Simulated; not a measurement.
## Simulated STM of V(100)-(2x1)-Sb surface alloy

Wanted: filled- and empty-state images of V(100)-(2x1)-Sb surface alloy.

Main program and level: unnamed code; plane-wave DFT, PBE, built-in PAW, in the first sound run; inputs show where later runs differ.

### Step 1. The structure

The cell holds 10 atoms: 9 V and 1 Sb. Cell: a = 6.040 Å, b = 3.020 Å, c = 23.340 Å, α = 90.0°, β = 90.0°, γ = 90.0°. Vacuum lies along c.

### Step 2. Relaxation

The structure is relaxed first, because levels and dipoles at a surface follow the positions of the outer atoms.

Contents of input.yaml:

```yaml
crystal:
  lattice:
    - [6.04, 0.0, 0.0]
    - [0.0, 3.02, 0.0]
    - [0.0, 0.0, 23.34]
  atoms:
    - { symbol: V, position: [0.0, 0.0, 0.3641816624] }
    - { symbol: V, position: [0.5, 0.0, 0.3641816624] }
    - { symbol: V, position: [0.25, 0.5, 0.4288774636] }
    - { symbol: V, position: [0.75, 0.5, 0.4288774636] }
    - { symbol: V, position: [0.0, 0.0, 0.4935732648] }
    - { symbol: V, position: [0.5, 0.0, 0.4935732648] }
    - { symbol: V, position: [0.25, 0.5, 0.558269066] }
    - { symbol: V, position: [0.75, 0.5, 0.558269066] }
    - { symbol: V, position: [0.0, 0.0, 0.6229648672] }
    - { symbol: Sb, position: [0.5, 0.0, 0.6358183376] }
kpoints:
  mp_grid: { grid: [5, 9, 1] }
hamiltonian:
  xc: pbe
scf:
  occupations: { method: fermi_dirac, width: 0.1 }
  convergence: { dr2_threshold: 1.0e-08 }
efield:
  axis: 3
  dipole_correction: true
  ramp_position: 0.97
  ramp_width: 0.06
relax:
  f_tol: 0.015
  max_steps: 90
  constraints: [{ sites: [0, 1, 2, 3] }]
output:
  write_potential: true
  write_density: true
  volumetric_format: npy
```

Started as:

```console
> dft run input.yaml --threads 4 --pin off --max-ram 6144MiB --backend cpu --events-out ev --progress --plain --runs-dir out
```

Numbers of over 12 decimals in the logs are rounded to 6 here.

What it wrote:

```text
Engine: dft, x86_64-unknown-linux-gnu
Pseudopotentials: kind: paw
Pseudopotential: V, paw, valence charge 13, recommended cutoff 420 eV (normal), V.paw
Pseudopotential: Sb, paw, valence charge 15, recommended cutoff 420 eV (normal), Sb.paw
Functional definition: PBE
  parameter kappa = 0.804
  parameter beta = 0.066725
  exchange = pbe_x(kappa = kappa, mu = beta*pi^2/3)
  correlation = pbe_c(beta = beta)
Crystal: 10 atoms, lattice volume = 425.740 Å³
Basis set: ecut = 420 eV, 8285 PW (Γ), exchange–correlation on 90×48×320 points (8 copies of the dense FFT grid, shifted against one another)
Bands: 80, of which v1, the nominal top of the filled ones, is band 66 counted from 1 (65 counted from 0)
Symmetry: 4 space group operations
Space group: Pmm2 (ITA 25), of the structure as read, at distance tolerance 7.5e-5 Å
k-points: 15 of 45
Non-local potential: V, projectors of the file, l = 0: 3, l = 1: 2, l = 2: 3, l = 3: 1
Non-local potential: Sb, projectors of the file, l = 0: 2, l = 1: 2, l = 2: 2, l = 3: 2
PAW form: soft (Blöchl's): semilocal exchange-correlation on the pseudo side does not see the compensation charge
PAW one-centre angular grid: V, 590 points (default); XC on 64 Gauss nodes
PAW one-centre angular grid: Sb, 590 points (default); XC on 64 Gauss nodes
Initial density: superposition of atomic densities (neutral atoms: chi_scale 0, normalization atom), corrected by the library's trained network
Initial wavefunctions: pseudopotential atomic-orbital guess
Functional: x = pbe(κ = 0.804, μ = 0.219515), c = pbe(β = 0.066725)
SCF iter   1: F=—  HF=-32692.204048 eV  |F-HF|=—  |Δ(HF+E_count)|=         —  Δρ=5.12e-3  dr2=2.65e-1  ethr=1.77e-3  p=0.006 e·Å  D=2.56e-3 V/Å  ΔV_dip=-0.06 eV  dr2_dipole=3.07e-2  V_vac-E_F(+/−)=3.81/3.87 eV  ⟨swp⟩=9.0  Hψ=5150  notcnv=0
efield: sawtooth ramp at fractional position 0.9700 (set: `efield.ramp_position`, or a place that a band, a saddle search or an elastic batch's reference lends), width 0.0600; the density the first Hamiltonian is built on has a dipole p = 0.006 e·Å; the dipole correction subtracts the counter field D = 2.56e-3 V/Å, which shifts the + side's vacuum level by -0.06 eV against the − side's; the planar-averaged density in the ramp window peaks in size at 3.7e-5 e/Å³
preconditioner: auto → LDOS  [metal: Δε(μ)=0.016 eV  Ē_g=3.009 eV  σ=0.100 eV  W_gap=0.04  n_scr=74 (ndim 8)  ℏωp=12.7 eV  f_vac=0.578  D(μ)=13.96/eV (n_scr^D=108)  β→1.0]
SCF iter   2: F=—  HF=-32692.195842 eV  |F-HF|=—  |Δ(HF+E_count)|=   8.21e-3  Δρ=2.85e-3  dr2=7.11e-2  ethr=2.01e-4  p=-0.000 e·Å  D=-7.90e-5 V/Å  ΔV_dip=0.00 eV  dr2_dipole=7.80e-3  V_vac-E_F(+/−)=3.78/3.78 eV  ⟨swp⟩=3.1  Hψ=2914  notcnv=0
SCF iter   3: F=—  HF=-32692.187018 eV  |F-HF|=—  |Δ(HF+E_count)|=   8.82e-3  Δρ=9.69e-4  dr2=5.24e-3  ethr=5.38e-5  p=0.002 e·Å  D=9.86e-4 V/Å  ΔV_dip=-0.02 eV  dr2_dipole=4.21e-4  V_vac-E_F(+/−)=3.78/3.80 eV  ⟨swp⟩=2.0  Hψ=1753  notcnv=0
SCF iter   4: F=—  HF=-32692.186653 eV  |F-HF|=—  |Δ(HF+E_count)|=   3.65e-4  Δρ=3.21e-4  dr2=7.11e-4  ethr=3.97e-6  p=0.003 e·Å  D=1.42e-3 V/Å  ΔV_dip=-0.03 eV  dr2_dipole=1.46e-4  V_vac-E_F(+/−)=3.77/3.81 eV  ⟨swp⟩=2.0  Hψ=1568  notcnv=0
SCF iter   5: F=—  HF=-32692.186788 eV  |F-HF|=—  |Δ(HF+E_count)|=   1.35e-4  Δρ=1.72e-4  dr2=2.21e-4  ethr=5.38e-7  p=0.005 e·Å  D=2.04e-3 V/Å  ΔV_dip=-0.05 eV  dr2_dipole=3.13e-5  V_vac-E_F(+/−)=3.77/3.82 eV  ⟨swp⟩=2.3  Hψ=1590  notcnv=0
SCF iter   6: F=—  HF=-32692.186806 eV  |F-HF|=—  |Δ(HF+E_count)|=   1.79e-5  Δρ=6.72e-5  dr2=4.12e-5  ethr=1.68e-7  p=0.006 e·Å  D=2.54e-3 V/Å  ΔV_dip=-0.06 eV  dr2_dipole=1.04e-5  V_vac-E_F(+/−)=3.77/3.83 eV  ⟨swp⟩=2.2  Hψ=1548  notcnv=0
SCF iter   7: F=—  HF=-32692.186803 eV  |F-HF|=—  |Δ(HF+E_count)|=   2.51e-6  Δρ=3.64e-5  dr2=7.41e-6  ethr=3.12e-8  p=0.007 e·Å  D=2.95e-3 V/Å  ΔV_dip=-0.07 eV  dr2_dipole=2.20e-7  V_vac-E_F(+/−)=3.77/3.84 eV  ⟨swp⟩=2.4  Hψ=1649  notcnv=0
SCF iter   8: F=—  HF=-32692.186800 eV  |F-HF|=—  |Δ(HF+E_count)|=   3.57e-6  Δρ=1.26e-5  dr2=9.57e-7  ethr=5.61e-9  p=0.007 e·Å  D=3.08e-3 V/Å  ΔV_dip=-0.07 eV  dr2_dipole=5.86e-8  V_vac-E_F(+/−)=3.77/3.84 eV  ⟨swp⟩=2.8  Hψ=1704  notcnv=0
SCF iter   9: F=—  HF=-32692.186800 eV  |F-HF|=—  |Δ(HF+E_count)|=   1.71e-7  Δρ=3.39e-6  dr2=1.05e-7  ethr=7.25e-10  p=0.007 e·Å  D=3.13e-3 V/Å  ΔV_dip=-0.07 eV  dr2_dipole=5.29e-11  V_vac-E_F(+/−)=3.77/3.84 eV  ⟨swp⟩=2.9  Hψ=1765  notcnv=0
SCF iter  10: F=—  HF=-32692.186800 eV  |F-HF|=—  |Δ(HF+E_count)|=   6.86e-8  Δρ=1.16e-6  dr2=2.02e-8  ethr=7.96e-11  p=0.007 e·Å  D=3.15e-3 V/Å  ΔV_dip=-0.07 eV  dr2_dipole=2.94e-9  V_vac-E_F(+/−)=3.77/3.84 eV  ⟨swp⟩=2.5  Hψ=1654  notcnv=0
SCF iter  11: F=-32692.186800 eV  HF=-32692.186800 eV  |F-HF|=8.55e-10  |Δ(HF+E_count)|=   2.45e-8  Δρ=6.87e-7  dr2=3.58e-9  ethr=7.58e-12  p=0.007 e·Å  D=3.16e-3 V/Å  ΔV_dip=-0.07 eV  dr2_dipole=9.09e-11  V_vac-E_F(+/−)=3.77/3.84 eV  ⟨swp⟩=10.7  Hψ=7948  notcnv=0
SCF 1 converged in 11 iterations: F = -32692.186800 eV  dr2 = 3.58e-9
  greatest PAW one-centre occupation: 1.000 electrons in one spin orbital (limit 2), on the V atom at site 4 (counted from 0), in its partial waves of l = 0
relax step   1: F+E_penalty+E_count = -32692.18679992 eV  Δ(F+E_penalty+E_count) = +0.000e0 eV  max|allowed force component| = 1.544e0 eV/Å  Δτ_max = 0.0000 Å  (11 SCF iters, accepted)
Initial density: handed on by an earlier stage of this run
Initial wavefunctions: those handed on with the density
iter 1 solved again at ethr=1.28e-3 eV; its pass at ethr=3.10e-3 eV (dr2=1.69e0 eV) is discarded
SCF iter   1: F=—  HF=-32692.591641 eV  |F-HF|=—  |Δ(HF+E_count)|=         —  Δρ=1.20e-2  dr2=1.72e0  ethr=1.28e-3  p=0.007 e·Å  D=3.16e-3 V/Å  ΔV_dip=-0.07 eV  dr2_dipole=8.80e-3  V_vac-E_F(+/−)=3.81/3.89 eV  ⟨swp⟩=1.3  Hψ=4243  notcnv=0
efield: sawtooth ramp at fractional position 0.9700 (set: `efield.ramp_position`, or a place that a band, a saddle search or an elastic batch's reference lends), width 0.0600; the density the first Hamiltonian is built on has a dipole p = 0.007 e·Å; the dipole correction subtracts the counter field D = 3.16e-3 V/Å, which shifts the + side's vacuum level by -0.07 eV against the − side's; the planar-averaged density in the ramp window peaks in size at 5.0e-6 e/Å³
preconditioner: auto → LDOS  [metal: Δε(μ)=0.025 eV  Ē_g=3.074 eV  σ=0.100 eV  W_gap=0.06  n_scr=74 (ndim 8)  ℏωp=12.7 eV  f_vac=0.582  D(μ)=13.18/eV (n_scr^D=94)  β→1.0]
[...]
SCF iter   7: F=—  HF=-32692.521253 eV  |F-HF|=—  |Δ(HF+E_count)|=   6.69e-6  Δρ=1.65e-5  dr2=1.93e-6  ethr=1.90e-8  p=-0.005 e·Å  D=-2.07e-3 V/Å  ΔV_dip=0.05 eV  dr2_dipole=2.92e-8  V_vac-E_F(+/−)=3.88/3.83 eV  ⟨swp⟩=2.0  Hψ=1566  notcnv=0
SCF iter   8: F=—  HF=-32692.521225 eV  |F-HF|=—  |Δ(HF+E_count)|=   2.87e-5  Δρ=9.41e-6  dr2=7.85e-7  ethr=1.46e-9  p=-0.005 e·Å  D=-2.13e-3 V/Å  ΔV_dip=0.05 eV  dr2_dipole=3.01e-8  V_vac-E_F(+/−)=3.88/3.83 eV  ⟨swp⟩=2.5  Hψ=2032  notcnv=0
SCF iter   9: F=—  HF=-32692.521225 eV  |F-HF|=—  |Δ(HF+E_count)|=   1.85e-7  Δρ=2.32e-6  dr2=4.02e-8  ethr=5.95e-10  p=-0.005 e·Å  D=-2.16e-3 V/Å  ΔV_dip=0.05 eV  dr2_dipole=1.86e-10  V_vac-E_F(+/−)=3.88/3.83 eV  ⟨swp⟩=2.0  Hψ=1545  notcnv=0
SCF iter  10: F=-32692.521225 eV  HF=-32692.521225 eV  |F-HF|=1.31e-8  |Δ(HF+E_count)|=   2.15e-8  Δρ=7.53e-7  dr2=4.38e-9  ethr=7.58e-12  p=-0.005 e·Å  D=-2.16e-3 V/Å  ΔV_dip=0.05 eV  dr2_dipole=1.15e-9  V_vac-E_F(+/−)=3.88/3.83 eV  ⟨swp⟩=10.9  Hψ=8715  notcnv=0
SCF 3 converged in 10 iterations: F = -32692.521225 eV  dr2 = 4.38e-9
relax step   3: F+E_penalty+E_count = -32692.52122480 eV  Δ(F+E_penalty+E_count) = -5.561e-2 eV  max|allowed force component| = 1.637e-1 eV/Å  Δτ_max = 0.1517 Å  (10 SCF iters, accepted)
SCF iter   1: F=—  HF=-32692.529451 eV  |F-HF|=—  |Δ(HF+E_count)|=         —  Δρ=2.86e-3  dr2=1.35e-1  ethr=5.21e-4  p=-0.005 e·Å  D=-2.16e-3 V/Å  ΔV_dip=0.05 eV  dr2_dipole=1.68e-3  V_vac-E_F(+/−)=3.87/3.82 eV  ⟨swp⟩=2.3  Hψ=2089  notcnv=0
efield: sawtooth ramp at fractional position 0.9700 (set: `efield.ramp_position`, or a place that a band, a saddle search or an elastic batch's reference lends), width 0.0600; the density the first Hamiltonian is built on has a dipole p = -0.005 e·Å; the dipole correction subtracts the counter field D = -2.16e-3 V/Å, which shifts the + side's vacuum level by +0.05 eV against the − side's; the planar-averaged density in the ramp window peaks in size at 4.9e-6 e/Å³
preconditioner: auto → LDOS  [metal: Δε(μ)=0.005 eV  Ē_g=3.116 eV  σ=0.100 eV  W_gap=0.01  n_scr=74 (ndim 8)  ℏωp=12.7 eV  f_vac=0.584  D(μ)=12.69/eV (n_scr^D=74)  β→1.0]
SCF iter   2: F=—  HF=-32692.526500 eV  |F-HF|=—  |Δ(HF+E_count)|=   2.95e-3  Δρ=1.92e-3  dr2=4.99e-2  ethr=1.02e-4  p=-0.007 e·Å  D=-3.05e-3 V/Å  ΔV_dip=0.07 eV  dr2_dipole=2.40e-4  V_vac-E_F(+/−)=3.90/3.83 eV  ⟨swp⟩=1.9  Hψ=1633  notcnv=0
SCF iter   3: F=—  HF=-32692.524363 eV  |F-HF|=—  |Δ(HF+E_count)|=   2.14e-3  Δρ=5.32e-4  dr2=2.55e-3  ethr=3.78e-5  p=-0.005 e·Å  D=-2.14e-3 V/Å  ΔV_dip=0.05 eV  dr2_dipole=1.63e-4  V_vac-E_F(+/−)=3.88/3.83 eV  ⟨swp⟩=2.0  Hψ=1488  notcnv=0
SCF iter   4: F=—  HF=-32692.524083 eV  |F-HF|=—  |Δ(HF+E_count)|=   2.80e-4  Δρ=1.21e-4  dr2=8.11e-5  ethr=1.93e-6  p=-0.005 e·Å  D=-2.08e-3 V/Å  ΔV_dip=0.05 eV  dr2_dipole=6.33e-8  V_vac-E_F(+/−)=3.88/3.83 eV  ⟨swp⟩=3.0  Hψ=1944  notcnv=0
SCF iter   5: F=—  HF=-32692.524081 eV  |F-HF|=—  |Δ(HF+E_count)|=   2.06e-6  Δρ=3.06e-5  dr2=6.75e-6  ethr=6.14e-8  p=-0.005 e·Å  D=-1.97e-3 V/Å  ΔV_dip=0.05 eV  dr2_dipole=4.68e-8  V_vac-E_F(+/−)=3.87/3.83 eV  ⟨swp⟩=2.7  Hψ=2061  notcnv=0
SCF iter   6: F=—  HF=-32692.524080 eV  |F-HF|=—  |Δ(HF+E_count)|=   1.07e-6  Δρ=1.14e-5  dr2=8.34e-7  ethr=5.11e-9  p=-0.004 e·Å  D=-1.88e-3 V/Å  ΔV_dip=0.04 eV  dr2_dipole=1.03e-7  V_vac-E_F(+/−)=3.87/3.83 eV  ⟨swp⟩=2.1  Hψ=1626  notcnv=0
SCF iter   7: F=—  HF=-32692.524081 eV  |F-HF|=—  |Δ(HF+E_count)|=   9.50e-7  Δρ=3.87e-6  dr2=7.63e-8  ethr=6.32e-10  p=-0.004 e·Å  D=-1.84e-3 V/Å  ΔV_dip=0.04 eV  dr2_dipole=1.13e-9  V_vac-E_F(+/−)=3.87/3.83 eV  ⟨swp⟩=2.1  Hψ=1674  notcnv=0
SCF iter   8: F=—  HF=-32692.524081 eV  |F-HF|=—  |Δ(HF+E_count)|=   9.37e-8  Δρ=1.26e-6  dr2=1.30e-8  ethr=7.58e-12  p=-0.004 e·Å  D=-1.83e-3 V/Å  ΔV_dip=0.04 eV  dr2_dipole=2.06e-10  V_vac-E_F(+/−)=3.87/3.83 eV  ⟨swp⟩=11.5  Hψ=9021  notcnv=0
SCF iter   9: F=-32692.524081 eV  HF=-32692.524081 eV  |F-HF|=3.15e-9  |Δ(HF+E_count)|=   2.77e-8  Δρ=5.68e-7  dr2=3.02e-9  ethr=7.58e-12  p=-0.004 e·Å  D=-1.83e-3 V/Å  ΔV_dip=0.04 eV  dr2_dipole=5.02e-12  V_vac-E_F(+/−)=3.87/3.83 eV  ⟨swp⟩=10.1  Hψ=7667  notcnv=0
SCF 4 converged in 9 iterations: F = -32692.524081 eV  dr2 = 3.02e-9
relax step   4: F+E_penalty+E_count = -32692.52408142 eV  Δ(F+E_penalty+E_count) = -2.857e-3 eV  max|allowed force component| = 1.432e-2 eV/Å  Δτ_max = 0.0302 Å  (9 SCF iters, accepted)
NSCF: frozen V_eff on 15 k-points
the band table was solved once a step of the walk had ended and its energy, with any forces and stress, was formed, with the checks that follow a solve (5532 applications of the Hamiltonian). They found nothing against the state; the energy, forces and stress were not computed again (output.eigenvalues in the input reference)
SCF converged after 9 iterations
Free energy (F): -32692.524081 eV
Harris-Foulkes:  -32692.524081 eV  (|F-HF|=3.15e-9)
Internal energy: -32692.097317 eV  (E = F + TS)
E sigma→0 (E₀):  -32692.310699 eV
Entropy (-TS):   -0.426765 eV (-42.676 meV/atom)
Fermi energy:    3.111554 eV
Dipole field:    D = -0.001827 V/Å  (p = -0.004300 e·Å, saw-weighted, corrected)
Work function:   Φ+ = 3.8709 eV   Φ− = 3.8282 eV
Levels:          The Fermi level and band energies are counted from a zero that moves with the ramp; work functions are not
--- Per-component energies (eV) ---
  E_band       = -3165.439716
  E_kinetic    = 3224.597312
  E_local      = -164463.796910  (includes V_loc(G=0)·N_el)
  E_nonlocal   = -39.353888
  E_hartree    = 80984.955046
  E_xc         = -1305.965921
  E_vxc        = -1575.750505  (∫ρ·V_xc dr)
  E_paw        = -14594.066338  (= ΣΔE_a)
  E_vpaw       = -2281.006390  (= ΣTr[D̂ρ^β])
  E_aug_tail   = 0.002372  (compensation charges beyond the density's cutoff)
  E_efield     = 0.000004  (sawtooth field / dipole correction)
  E_vefield    = -0.033469  (∫n·V_field dr)
  E_ewald      = 63501.531005
  E_smearing   = -0.426765  (= −TS)
  E_closure    = 0.000000  (closes the sum)
  Σ components = -32692.524081   (vs F -32692.524081, Δ=0.00e0)
--- Forces (eV/Å), atoms counted from 1 ---
  atom   1  V      0.00000000     0.00000000     1.04176346
  atom   2  V      0.00000000     0.00000000     1.11720371
  atom   3  V      0.21129717     0.00000000    -1.07406378
  atom   4  V     -0.21129717     0.00000000    -1.07406378
  atom   5  V      0.00000000     0.00000000     0.01208826
  atom   6  V      0.00000000     0.00000000     0.01360706
  atom   7  V      0.01194312     0.00000000    -0.01432165
  atom   8  V     -0.01194312     0.00000000    -0.01432165
  atom   9  V      0.00000000     0.00000000    -0.00602456
  atom  10  Sb     0.00000000     0.00000000    -0.00183787
  max |Σ_I F_I| component: 2.92e-5 eV/Å
--- Band table (eV; the first three rows and the last of 15) ---
  k-point 0: bands = [... 62 lower, 3.1119, 3.1809, 3.3438, 3.3472, 3.4273, 3.4391, 3.5117, 3.6333, ... 10 higher]
  k-point 1: bands = [... 62 lower, 3.0076, 3.0813, 3.1975, 3.2644, 3.4332, 3.5045, 3.5237, 3.5827, ... 10 higher]
  k-point 2: bands = [... 62 lower, 2.6545, 2.7660, 2.8206, 2.9860, 3.1738, 3.3881, 3.4048, 3.6472, ... 10 higher]
  k-point 14: bands = [... 62 lower, 2.3751, 2.4185, 2.6047, 2.6733, 2.8716, 3.3268, 3.4217, 3.6109, ... 10 higher]
--- Relaxed structure (4 steps of the walk, 4 accepted, 0 SCFs on fresh bases) ---
  F+E_penalty+E_count = -32692.52408142 eV   max|allowed force component| = 1.432e-2 eV/Å
  atoms:
    - { symbol: V, position: [0.0, 0.0, 0.3641816624] }
    - { symbol: V, position: [0.5, 0.0, 0.3641816624] }
    - { symbol: V, position: [0.25, 0.5, 0.4288774636] }
    - { symbol: V, position: [0.750000, 0.5, 0.4288774636] }
    - { symbol: V, position: [0.0, 0.0, 0.488598] }
    - { symbol: V, position: [0.5, 0.0, 0.491872] }
    - { symbol: V, position: [0.238014, 0.5, 0.555481] }
    - { symbol: V, position: [0.761986, 0.5, 0.555481] }
    - { symbol: V, position: [0.0, 0.0, 0.609413] }
    - { symbol: Sb, position: [0.5, 0.0, 0.632306] }
```

Wall time 21 s (4 threads of AMD EPYC 9B45 (Zen 5), shared host); peak memory 1.2 GiB.

This run has no spin polarisation, although V can carry a moment.

Relaxation path:

```csv
step,energy less that of the first step (eV),largest force component (eV/Å)
1,0.0000,1.5438
2,-0.2788,0.6626
3,-0.3344,0.1637
4,-0.3373,0.0143
```

Forces are held to the 4 operations that the run works with; a distortion that breaks them can't arise in this run.

The atoms that moved most (Å):

```csv
atom,dx,dy,dz,length
V9,0.000,0.000,-0.316,0.316
V5,0.000,0.000,-0.116,0.116
V8,0.072,0.000,-0.065,0.097
V7,-0.072,0.000,-0.065,0.097
Sb10,0.000,0.000,-0.082,0.082
V6,0.000,0.000,-0.040,0.040
```

Numbers from this step:

```yaml
energy_at_zero_smearing: -32692.3107 eV
work_function_upper_face: 3.871 eV
work_function_lower_face: 3.828 eV
dipole_along_the_normal: -0.004300 e·Å
step_between_the_vacuum_levels: 0.04266 eV
```

The relaxation took 4 steps and lowered the energy by 0.34 eV; the largest force on the free atoms ends at 0.014 eV/Å.

The work function of the upper face is 3.87 eV.

[end of part 1 of 3]

[Logs are printed without paths, hosts, clocks, repeated set-up lines and the standing remarks that a program may print on its own settings, such as how far it seeks lower states.]

[Hosts, paths, dates, database ids (printed as entryN), source tags and the programs' standing remarks are cut or masked in the printed files.]
